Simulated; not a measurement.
# HfB2/SiC/Mg: conductance for both polarities, part 6 of 6

Both polarities of the barrier in HfB2/SiC/Mg, relaxed and compared. The lower electrode is HfB2 AlB2(0001), the upper one Mg hcp(0001); the barrier is SiC zinc blende(111) (whole bilayers). In the first transport cell, after relaxation, the nearest pair of electrode and barrier is Hf–C at 2.19 Å, along the normal, at the lower face and Mg–Si at 3.02 Å, at a slant, at the upper one. All share a net of side 3.15 Å, which strains the lower electrode by +0.0 %, the upper one by -1.2 % and the barrier by +1.7 %, against typed lattice constants near PBE's. The first steps treat the bulk electrodes alone.

PBE DFT, plane waves, PAW files (the session's first sound run).

So far, transmission at the Fermi level (a spin, zone mean): step 5 (transmission over a wide range of energy, polarity C face on the lower …) 5.3e-5; step 6 (conductance, polarity C face on the lower electrode, gap between the electrodes …) 2.3e-4; step 8 (transmission over a wide range of energy, polarity Si face on the lower …) 0.0108; step 9 (conductance, polarity Si face on the lower electrode, gap between the …) 0.0106. Also channels of the lower lead: step 5 0.340; step 6 0.321; step 8 0.340; step 9 0.341.

### 11. A check of the settings

This step: PBE DFT, plane waves, PAW files; ballistic transmission by layer matching between semi-infinite leads; changed: crystal.symmetry = {"detect": false}, scf.mixing.preconditioner = "kerker_dos", hamiltonian.hubbard = {"sites": [{"species": "Hf", "l": "d", "u_eff": 3.0}], "double_counting": "fll"}.

System of this step: HfB2/SiC/Mg. The cell holds 35 atoms: 6 Hf, 10 B, 4 C, 4 Si and 11 Mg. Cell: a = 3.150 Å, b = 3.150 Å, c = 70.161 Å, α = 90.0°, β = 90.0°, γ = 120.0°. Regions: left electrode, 16 atoms (6 Hf and 10 B); barrier, 8 atoms (4 C and 4 Si); right electrode, 11 atoms (11 Mg). Vacuum lies along c.

This run repeats an earlier one, its twin (the spectrum run, 8 atomic planes between the electrodes, C face on the lower electrode), with four settings changed (crystal.symmetry.detect, scf.mixing.preconditioner, hamiltonian.hubbard.sites, hamiltonian.hubbard.double_counting; files written aside). It is meant to test how the run responds to these settings. Where the input is shown as a difference, that is against the step before, not the twin.

Contents of input.yaml:

```yaml
crystal:
  lattice:
    - [3.15, 0.0, 0.0]
    - [-1.575, 2.7279800219, 0.0]
    - [0.0, 0.0, 70.1608252226]
  atoms:
    - { symbol: Hf, position: [0.0, 0.0, 0.0997707763] }
    - { symbol: B, position: [0.33333333, 0.66666667, 0.124608573] }
    - { symbol: B, position: [0.66666667, 0.33333333, 0.124608573] }
    - { symbol: Hf, position: [0.0, 0.0, 0.1494463697] }
    - { symbol: B, position: [0.33333333, 0.66666667, 0.1742841663] }
    - { symbol: B, position: [0.66666667, 0.33333333, 0.1742841663] }
    - { symbol: Hf, position: [0.0, 0.0, 0.199121963] }
    - { symbol: B, position: [0.33333333, 0.66666667, 0.2239597597] }
    - { symbol: B, position: [0.66666667, 0.33333333, 0.2239597597] }
    - { symbol: Hf, position: [0.0, 0.0, 0.2487975564] }
    - { symbol: B, position: [0.33333333, 0.66666667, 0.273635353] }
    - { symbol: B, position: [0.66666667, 0.33333333, 0.273635353] }
    - { symbol: Hf, position: [0.0, 0.0, 0.2984731497] }
    - { symbol: B, position: [0.33333333, 0.66666667, 0.3233109464] }
    - { symbol: B, position: [0.66666667, 0.33333333, 0.3233109464] }
    - { symbol: Hf, position: [0.0, 0.0, 0.3483573185] }
    - { symbol: C, position: [0.0, 0.0, 0.3796418424] }
    - { symbol: Si, position: [0.33333333, 0.66666667, 0.3877789225] }
    - { symbol: C, position: [0.33333333, 0.66666667, 0.4152338491] }
    - { symbol: Si, position: [0.66666667, 0.33333333, 0.4238054267] }
    - { symbol: C, position: [0.66666667, 0.33333333, 0.4511183128] }
    - { symbol: Si, position: [0.0, 0.0, 0.4596877441] }
    - { symbol: C, position: [0.0, 0.0, 0.4869850895] }
    - { symbol: Si, position: [0.33333333, 0.66666667, 0.4959515044] }
    - { symbol: Mg, position: [0.66666667, 0.33333333, 0.5302532145] }
    - { symbol: Mg, position: [0.33333333, 0.66666667, 0.5673148629] }
    - { symbol: Mg, position: [0.66666667, 0.33333333, 0.6043053474] }
    - { symbol: Mg, position: [0.33333333, 0.66666667, 0.641295832] }
    - { symbol: Mg, position: [0.66666667, 0.33333333, 0.6782863165] }
    - { symbol: Mg, position: [0.33333333, 0.66666667, 0.715276801] }
    - { symbol: Mg, position: [0.66666667, 0.33333333, 0.7522672856] }
    - { symbol: Mg, position: [0.33333333, 0.66666667, 0.7892577701] }
    - { symbol: Mg, position: [0.66666667, 0.33333333, 0.8262482546] }
    - { symbol: Mg, position: [0.33333333, 0.66666667, 0.8632387391] }
    - { symbol: Mg, position: [0.66666667, 0.33333333, 0.9002292237] }
  symmetry: { detect: false }
kpoints:
  mp_grid: { grid: [12, 12, 1] }
scf:
  occupations: { method: fermi_dirac, width: 0.1 }
  max_iter: 150
  mixing: { preconditioner: kerker_dos }
hamiltonian:
  xc: pbe
  hubbard: { sites: [{ species: Hf, l: d, u_eff: 3.0 }], double_counting: fll }
output:
  transmission:
    kmesh: [12, 12]
    e_range: [-2, 3]
    de: 0.1
    leads: [[6, 9], [29, 31]]
  dos: { projected: true, e_range: [-6, 5], de: 0.05 }
  write_potential: true
  write_density: true
  volumetric_format: npy
```

Command:

```bash
$ dft run input.yaml --threads 4 --pin off --max-ram 10240MiB --backend cpu --events-out ev --progress --plain --runs-dir out
```

Numbers of over 12 decimals in the logs are rounded to 6 here.

The program printed:

```text
Hf: projections on atomic orbitals take those of the free atom [Kr 4d10] 4f14 5s2 5p6 5d2 6s2, of charge +0.00 (hamiltonian.pseudopotentials.projection_atoms); the dataset's partial waves leave at most 4.9e-5 of an orbital's norm unspanned inside its sphere
B: projections on atomic orbitals take those of the free atom [He] 2s2 2p1, of charge +0.00 (hamiltonian.pseudopotentials.projection_atoms); the dataset's partial waves leave at most 3.0e-9 of an orbital's norm unspanned inside its sphere
C: projections on atomic orbitals take those of the free atom [He] 2s2 2p2, of charge +0.00 (hamiltonian.pseudopotentials.projection_atoms); the dataset's partial waves leave at most 3.7e-9 of an orbital's norm unspanned inside its sphere
Si: projections on atomic orbitals take those of the free atom [Ne] 3s2 3p2, of charge +0.00 (hamiltonian.pseudopotentials.projection_atoms); the dataset's partial waves leave at most 6.1e-8 of an orbital's norm unspanned inside its sphere
Mg: projections on atomic orbitals take those of the free atom [He] 2s2 2p6 3s2, of charge +0.00 (hamiltonian.pseudopotentials.projection_atoms); the dataset's partial waves leave at most 2.0e-8 of an orbital's norm unspanned inside its sphere
Engine: dft, aarch64-unknown-linux-gnu
Pseudopotentials: kind: paw
Pseudopotential: Hf, paw, valence charge 26, recommended cutoff 420 eV (normal), Hf.paw
Pseudopotential: B, paw, valence charge 3, recommended cutoff 420 eV (normal), B.paw
Pseudopotential: C, paw, valence charge 4, recommended cutoff 420 eV (normal), C.paw
Pseudopotential: Si, paw, valence charge 4, recommended cutoff 420 eV (normal), Si.paw
Pseudopotential: Mg, paw, valence charge 10, recommended cutoff 420 eV (normal), Mg.paw
Functional definition: PBE
  parameter kappa = 0.804
  parameter beta = 0.066725
  exchange = pbe_x(kappa = kappa, mu = beta*pi^2/3)
  correlation = pbe_c(beta = beta)
Crystal: 35 atoms, lattice volume = 602.902 Å³
Basis set: ecut = 420 eV, 11671 PW (Γ)
Bands: 199, of which v1, the nominal top of the filled ones, is band 164 counted from 1 (163 counted from 0)
Symmetry: 1 space group operations
k-points: 74 of 144 (time reversal used)
Non-local potential: Hf, projectors of the file, l = 0: 3, l = 1: 2, l = 2: 2, l = 3: 3
Non-local potential: B, projectors of the file, l = 0: 2, l = 1: 2, l = 2: 1
Non-local potential: C, projectors of the file, l = 0: 2, l = 1: 2, l = 2: 1
Non-local potential: Si, projectors of the file, l = 0: 2, l = 1: 2, l = 2: 2
Non-local potential: Mg, projectors of the file, l = 0: 3, l = 1: 2, l = 2: 1
PAW form: soft (Blöchl's): semilocal exchange-correlation on the pseudo side does not see the compensation charge
PAW one-centre angular grid: Hf, 590 points (default); XC on 64 Gauss nodes
[...]
SCF iter  36: F=-120591.607732 eV  HF=-120591.607732 eV  |F-HF|=3.94e-7  |Δ(HF+E_count)|=   8.63e-7  Δρ=5.53e-7  dr2=4.71e-8  ethr=3.05e-11  ⟨swp⟩=26.9  Hψ=88509  notcnv=0
iter 37 met the thresholds in force, and the SCF goes on: an eigenvalue changes by 89.09 meV, over its tolerance of 10.00 meV (output.eigenvalues, Limitations)
SCF iter  37: F=-120591.607732 eV  HF=-120591.607732 eV  |F-HF|=1.12e-7  |Δ(HF+E_count)|=   3.13e-7  Δρ=3.13e-7  dr2=1.61e-8  ethr=1.43e-11  ⟨swp⟩=3.3  Hψ=43282  notcnv=0
SCF iter  38: F=-120591.607732 eV  HF=-120591.607732 eV  |F-HF|=6.11e-8  |Δ(HF+E_count)|=   5.29e-8  Δρ=2.50e-7  dr2=1.39e-8  ethr=4.92e-12  ⟨swp⟩=2.9  Hψ=37530  notcnv=0
SCF 1 converged in 38 iterations: F = -120591.607732 eV  dr2 = 1.39e-8
[...]
WARN: The input density's exchange-correlation potential varies sharply where the density is thin. Do not read a vacuum level from v_tot or v_xc, or from such a field of the output density. On a cell that repeats whose density bears no net charge and no dipole along the vacuum's axis use v_es (v_loc + v_h of the components); under efield.dipole_correction with no amplitude use v_es + v_field, which holds any external [...]
SCF converged after 38 iterations
an eigenvalue changed by more than its tolerance at an iteration that met the thresholds in force, so the SCF went on 2 times: the last check was not made
the last check of whether an eigenvalue changes by more than its tolerance under the output density was not made (no_room)
Free energy (F): -120591.607732 eV
Harris-Foulkes:  -120591.607732 eV  (|F-HF|=6.11e-8)
Internal energy: -120591.302974 eV  (E = F + TS)
E sigma→0 (E₀):  -120591.455353 eV
Entropy (-TS):   -0.304758 eV (-8.707 meV/atom)
Fermi energy:    9.087768 eV
--- Per-component energies (eV) ---
  E_band       = -4991.031571
  E_kinetic    = 4402.034997
  E_local      = -906938.454212  (includes V_loc(G=0)·N_el)
  E_nonlocal   = -6094.991754
  E_hartree    = 449149.905070
  E_xc         = -2864.012859
  E_vxc        = -2830.519259  (∫ρ·V_xc dr)
  E_hubbard    = 18.330601  (on-site DFT+U / exact-exchange correction)
  E_vhub       = 10.565524  (the Hubbard potential's part of the band-sum identity)
  E_paw        = -48018.224896  (= ΣΔE_a)
  E_vpaw       = 8160.609947  (= ΣTr[D̂ρ^β])
  E_aug_tail   = -0.000026  (compensation charges beyond the density's cutoff)
  E_ewald      = 389754.110104
  E_smearing   = -0.304758  (= −TS)
  E_closure    = -0.000000  (closes the sum)
  Σ components = -120591.607732   (vs F -120591.607732, Δ=0.00e0)
--- Band table (eV; the first three rows and the last of 74) ---
  k-point 0: bands = [... 160 lower, 8.0327, 8.6715, 8.7908, 9.5570, 9.5776, 9.5940, 9.5940, 10.0107, ... 31 higher]
  k-point 1: bands = [... 160 lower, 8.0205, 8.6897, 8.7790, 9.2798, 9.5285, 9.6603, 9.6691, 10.0001, ... 31 higher]
  k-point 2: bands = [... 160 lower, 8.1461, 8.3175, 8.4246, 8.5384, 8.9342, 9.0996, 9.5841, 9.9947, ... 31 higher]
  k-point 73: bands = [... 160 lower, 7.7281, 7.8256, 8.0767, 8.4061, 8.8365, 8.9634, 9.2638, 9.4377, ... 31 higher]
Occupation matrices written to <dir>
Error: transmission: the Hubbard projectors reach 11.5 Å along the current, further than the layers of crystal 0 that repeat its middle period. If it is a lead, lay that much of it and a period more on either side. If it is a film or a barrier, name the leads in `output.transmission.leads`
```

Wall time 24 min (4 threads of Arm Neoverse V1, shared host); peak memory 9.2 GiB.

The run ended with an error after its SCF cycle had converged; no result of it is taken.

The program's message: “Error: transmission: the Hubbard projectors reach 11.5 Å along the current, further than the layers of crystal 0 that repeat its middle period. If it is a lead, lay that much of it and a period more o …”

### 12. Outcome

* conductance, C face on the lower electrode: 2.6e11 S/m²
* conductance, Si face on the lower electrode: 1.0e13 S/m²

What this shows: The two polarities differ in conductance by a factor of 39, the better conductor being «Si face on the lower electrode», by more than the error estimates. The ratio includes whatever the relaxation rebuilt at the faces. The polarity here is that of growth: the two cells are two junctions, and whether a field could switch one into the other isn't tested. The distance between the electrodes differs too: it is 12.76 against 13.16 Å. The program's largest error estimate on these conductances is 175 %, from the leads' potential steps, in the run that gave 2.6e11 S/m², so that value may be off by a large factor, and what is derived from it shares the doubt. In 2 of these 2 runs a lead's potential steps by more than 25 meV, which the program flags as too much. No spin-orbit coupling, phonons, disorder or image charges enter; the interfaces are ordered, one cell wide and lattice-matched by strain. Semilocal gaps are too small, which can bring a band edge of the barrier nearer to the Fermi level than it is.

[Logs are printed without paths, hosts, clocks, repeated set-up lines and the standing remarks that a program may print on its own settings, such as how far it seeks lower states.]

[Hosts, paths, dates, database ids (printed as entryN), source tags and the programs' standing remarks are cut or masked in the printed files.]
